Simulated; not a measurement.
# Te2Pd monolayer (2H): modes against uniaxial strain along the armchair direction, normal to a, with the width clamped, part 3 of 3

Wanted: the shifts of the zone-centre modes of Te2Pd monolayer (2H) with strain.

DFT LDA, scalar-relativistic, plane waves, PAW; PAW set soft_1.

So far, highest optical mode at the zone centre (no LO-TO term) (cm⁻¹): step 5 (zone-centre response at rest) 158; step 7 (strain 5 %) 163.

## (8) Relaxation of a member: uniaxial strain of -3 % along the armchair direction, normal to a, with the width clamped

The cell takes a uniaxial strain of -3 % along the armchair direction, normal to a, with the width clamped. The cell is held, and the atoms relax in it.

input.yaml

```yaml
crystal:
  lattice:
    - [3.7503792358, 0.0, 0.0]
    - [-1.8751896179, 3.1504859813, 0.0]
    - [0.0, 0.0, 31.0]
  atoms:
    - { symbol: Pd, position: [0.330976993, 0.6619539859, 0.3225806452] }
    - { symbol: Te, position: [0.6678448369, 0.3356896737, 0.3734480039] }
    - { symbol: Te, position: [0.6678448369, 0.3356896737, 0.2717132864] }
  periodic: [true, true, false]
kpoints:
  mp_grid: { grid: [15, 15, 1] }
hamiltonian:
  xc: lda
  pseudopotentials: { kind: paw, paw: { folder: soft_1 }, xc_functional: pbe }
scf:
  occupations: { method: methfessel_paxton, width: 0.2 }
output:
  forces: true
  stress: true
  eigenvalues: true
relax:
  adjacent_minimum: "off"
  f_tol: 0.001
  max_steps: 60
```

Launch:

```bash
$ dft run input.yaml --threads 4 --pin off --max-ram 16384MiB --backend cpu --events-out ev --progress --plain --runs-dir out
```

Numbers of over 12 decimals in the logs are rounded to 6 here.

The log of the run:

```text
[...]
Crystal: 3 atoms, lattice volume = 366.281 Å³
Basis set: ecut = 420 eV, 7127 PW (Γ)
Bands: 30, of which v1, the nominal top of the filled ones, is band 25 counted from 1 (24 counted from 0)
Symmetry: 4 space group operations
[...]
k-points: 64 of 225 (time reversal used)
[...]
--- Relaxed structure (5 steps of the walk, 4 accepted, 0 SCFs on fresh bases) ---
  F+E_penalty+E_count = -20499.26743951 eV   max|allowed force component| = 4.080e-4 eV/Å
  cell:  # Å, volume = 366.2810 Å³
    - [3.7503792358, 0.0, 0.0]
    - [-1.8751896179, 3.1504859813, 0.0]
    - [0.0, 0.0, 31.0]
  atoms:
    - { symbol: Pd, position: [0.329640, 0.659281, 0.322581] }
    - { symbol: Te, position: [0.668513, 0.337026, 0.373996] }
    - { symbol: Te, position: [0.668513, 0.337026, 0.271165] }
[key lines of the parts left out:]
SCF converged after 4 iterations
Free energy (F): -20499.267440 eV
Fermi energy:    -4.605224 eV
P = ½ c Tr σ = 0.2102 N/m
```

It took 1.8 min on 4 threads of Arm Neoverse V1, shared host; peak memory 0.99 GiB.

The steps of the relaxation:

| step | energy less that of the first step (eV) | largest force component (eV/Å) |
| --- | --- | --- |
| 1 | 0.0000 | 0.1454 |
| 2 | 0.0003 | 0.1595 |
| 3 | -0.0029 | 0.0266 |
| 4 | -0.0030 | 0.0004 |
| 5 | -0.0030 | 0.0004 |

Relaxation step 2 was tried and not accepted.

The run keeps the 4 symmetry operations that it works with, so distortions that break them were not tested.

The atoms that moved most (Å):

| atom | dx | dy | dz | length |
| --- | --- | --- | --- | --- |
| Te2 | 0.000 | 0.004 | 0.017 | 0.018 |
| Te3 | 0.000 | 0.004 | -0.017 | 0.018 |
| Pd1 | 0.000 | -0.008 | 0.000 | 0.008 |

Final coordinates:

```xyz
3
Lattice="3.7504 0.0000 0.0000 -1.8752 3.1505 0.0000 0.0000 0.0000 31.0000" Properties=species:S:1:pos:R:3
Pd    0.0000    2.0771   10.0000
Te    1.8752    1.0618   11.5939
Te    1.8752    1.0618    8.4061
```

This step gave:

```yaml
area_per_atom: 3.939 Å²
```

The largest force component left is 0.41 meV/Å.

## (9) Modes of this member: uniaxial strain of -3 % along the armchair direction, normal to a, with the width clamped

The zone-centre modes follow for uniaxial strain of -3 % along the armchair direction, normal to a, with the width clamped.

input.yaml, the sections that differ from step 8:

```yaml
crystal:
  lattice:
    - [3.7503792358, 0.0, 0.0]
    - [-1.8751896179, 3.1504859813, 0.0]
    - [0.0, 0.0, 31.0]
  atoms:
    - { symbol: Pd, position: [0.3296403299, 0.6592806598, 0.3225806452] }
    - { symbol: Te, position: [0.6685131684, 0.3370263367, 0.373995987] }
    - { symbol: Te, position: [0.6685131684, 0.3370263367, 0.2711653034] }
  periodic: [true, true, false]
output:
  eigenvalues: true
phonons:
  method: dfpt
# kpoints, hamiltonian, scf: as in step 8
# relax: removed
```

The log of the run:

```text
[...]
Crystal: 3 atoms, lattice volume = 366.281 Å³
Basis set: ecut = 420 eV, 7127 PW (Γ), exchange–correlation on 54×54×432 points (8 copies of the dense FFT grid, shifted against one another)
Bands: 30, of which v1, the nominal top of the filled ones, is band 25 counted from 1 (24 counted from 0)
Symmetry: 4 space group operations
[...]
k-point 63: bands = [... 21 lower, -7.8548, -7.0348, -6.8531, -5.9105, -4.5777, -3.4787, -0.5804, 1.1227, ... 1 higher]
  ° read free of the cell's end (the report's vacuum.weakly_bound_levels)
[...]
ASR residual: 1.066e-4 → 0.000e0 eV/Å²; symmetrization residual: 2.162e-5 eV/Å²
[...]
ASR residual per site (eV/Å²): 1.07e-4 3.07e-5 2.53e-5
  Γ frequencies (cm⁻¹): 0.00 0.00 0.00 94.44 96.53 132.27 155.04 156.08 157.01
[...]
[key lines of the parts left out:]
SCF converged after 14 iterations
Free energy (F): -20499.267409 eV
Fermi energy:    -4.605264 eV
```

It took 4.9 min on 4 threads; peak memory 2.2 GiB.

Numbers from this step:

```yaml
sum_rule_residual_before_enforcement: 1.07e-4 eV/Å²
highest_optical_mode_at_the_zone_centre_no_lo_to_term: 157.0 cm⁻¹
lowest_optical_zone_centre_mode: 94.44 cm⁻¹
```

Patterns of degenerate modes are one choice out of their space. The modes at Γ (shares of kinetic energy by element, %):

| mode | frequency (cm⁻¹) | symmetry | Pd % | Te % |
| --- | --- | --- | --- | --- |
| 1 | 0.0 | acoustic | 29 | 71 |
| 2 | 0.0 | acoustic | 29 | 71 |
| 3 | 0.0 | acoustic | 29 | 71 |
| 4 | 94.4 | B1 | 0 | 100 |
| 5 | 96.5 | A2 | 0 | 100 |
| 6 | 132.3 | A1 | 0 | 100 |
| 7 | 155.0 | A1 | 70 | 30 |
| 8 | 156.1 | B2 | 71 | 29 |
| 9 | 157.0 | B1 | 71 | 29 |

The lowest optical mode is real, 94.4 cm⁻¹, and the highest lies at 157.0 cm⁻¹.

## (10) All members side by side

The members are set side by side, also those not shown above.

Energies are extrapolated to zero smearing, and E0 is that at rest; the cell is clamped and the atoms are relaxed; all runs use 15×15×1 k points and Methfessel-Paxton smearing of 0.2 eV. State of the crystal along the series:

| strain (%) | E - E0 (meV/atom) |
| --- | --- |
| -3 | 3.265 |
| -2 | 1.841 |
| -1 | 0.5033 |
| 0 | 0 |
| 1 | 0.481 |
| 2 | 1.665 |
| 3 | 3.128 |
| 4 | 4.462 |
| 5 | 5.682 |

Optical modes are counted from below at rest and tracked from member to member by their patterns, and modes that stay within 0.3 cm⁻¹ of each other stand once; labels, where given, are those at rest, then, where named, those of the strained cell; the cell is clamped and the atoms are relaxed; all runs use 15×15×1 k points and Methfessel-Paxton smearing of 0.2 eV. Optical modes along the series:

| strain (%) | optical mode 1 E'' to A2 single part (cm⁻¹) | optical mode 2 E'' single part (cm⁻¹) | optical mode 3 A1' to A1 (cm⁻¹) | optical mode 4 A2'' (cm⁻¹) | optical mode 5 E' single part (cm⁻¹) | optical mode 6 E' to A1 single part (cm⁻¹) |
| --- | --- | --- | --- | --- | --- | --- |
| -3 | 96.53 | 94.44 | 132.3 | 157 | 156.1 | 155 |
| -2 | 97.26 | 96.28 | 136.5 | 157.4 | 158.3 | 158.6 |
| -1 | 97.66 | 97.36 | 144.5 | 157.6 | 159.3 | 159.9 |
| 0 | 97.62 | 97.62 | 149.3 | 157.3 | 158.5 | 158.5 |
| 1 | 97.31 | 97.64 | 148.3 | 156.3 | 156.5 | 157.1 |
| 2 | 96.97 | 97.89 | 144.6 | 154.8 | 154.4 | 157.3 |
| 3 | 96.63 | 98.44 | 142 | 152.7 | 153 | 158.5 |
| 4 | 96.32 | 99.01 | 143.1 | 150.2 | 153 | 160.6 |
| 5 | 95.91 | 99.18 | 147.9 | 147.9 | 153.8 | 163.1 |

Value and slope at zero strain of a cubic (a lower polynomial where under five rows exist) through the rows within 2 % of rest. Slopes at rest:

| mode | frequency (cm⁻¹) | shift per percent of strain (cm⁻¹) |
| --- | --- | --- |
| optical mode 1 E'' to A2 single part | 97.6 | -0.21 |
| optical mode 2 E'' single part | 97.6 | 0.05 |
| optical mode 3 A1' to A1 | 148.8 | 1.86 |
| optical mode 4 A2'' | 157.3 | -0.64 |
| optical mode 5 E' single part | 158.4 | -1.53 |
| optical mode 6 E' to A1 single part | 158.6 | -1.75 |

## (11) What came out

| Item | Value |
| --- | --- |
| members | 9 |
| highest optical mode at the zone centre (no LO-TO term), at rest | 158.5 cm⁻¹ |
| optical mode 3 A1' to A1, shift per percent | 1.86 cm⁻¹ |
| optical mode 4 A2'', shift per percent | -0.64 cm⁻¹ |
| optical mode 5 E' single part, shift per percent | -1.53 cm⁻¹ |
| optical mode 6 E' to A1 single part, shift per percent | -1.75 cm⁻¹ |

**Reading.** The strain lowers the symmetry: the level at 158.5 cm⁻¹ splits, into 153.8 and 163.1 cm⁻¹ at +5 %. Within 2 % of rest several modes bend away from a straight line, so single slopes hold only near rest. The width is clamped, so the contraction across the strain that a free sheet shows is left out. These are harmonic frequencies at zero temperature: anharmonic shifts, linewidths and thermal expansion are left out. Spin-orbit coupling is left out, which can matter for the heavy elements here. With no gap, or one that is small against the smearing, the frequencies hang on the k mesh and the smearing, most of all near Kohn anomalies. A semilocal functional can close a gap that the real compound would have, so the metallic treatment may be an artefact of the level. The starting cell was built on a prototype and not taken from a measurement. The PAW files were made for PBE; the program adapts parts of them to the functional of the run, but their partial waves stay those of PBE, an approximation that was not tested in this session. Only the zone centre was solved, so an instability at another wavevector cannot show here.

[Logs are printed without paths, hosts, clocks, repeated set-up lines and the standing remarks that a program may print on its own settings, such as how far it seeks lower states.]

[Hosts, paths, dates, database ids (printed as entryN), source tags and the programs' standing remarks are cut or masked in the printed files.]
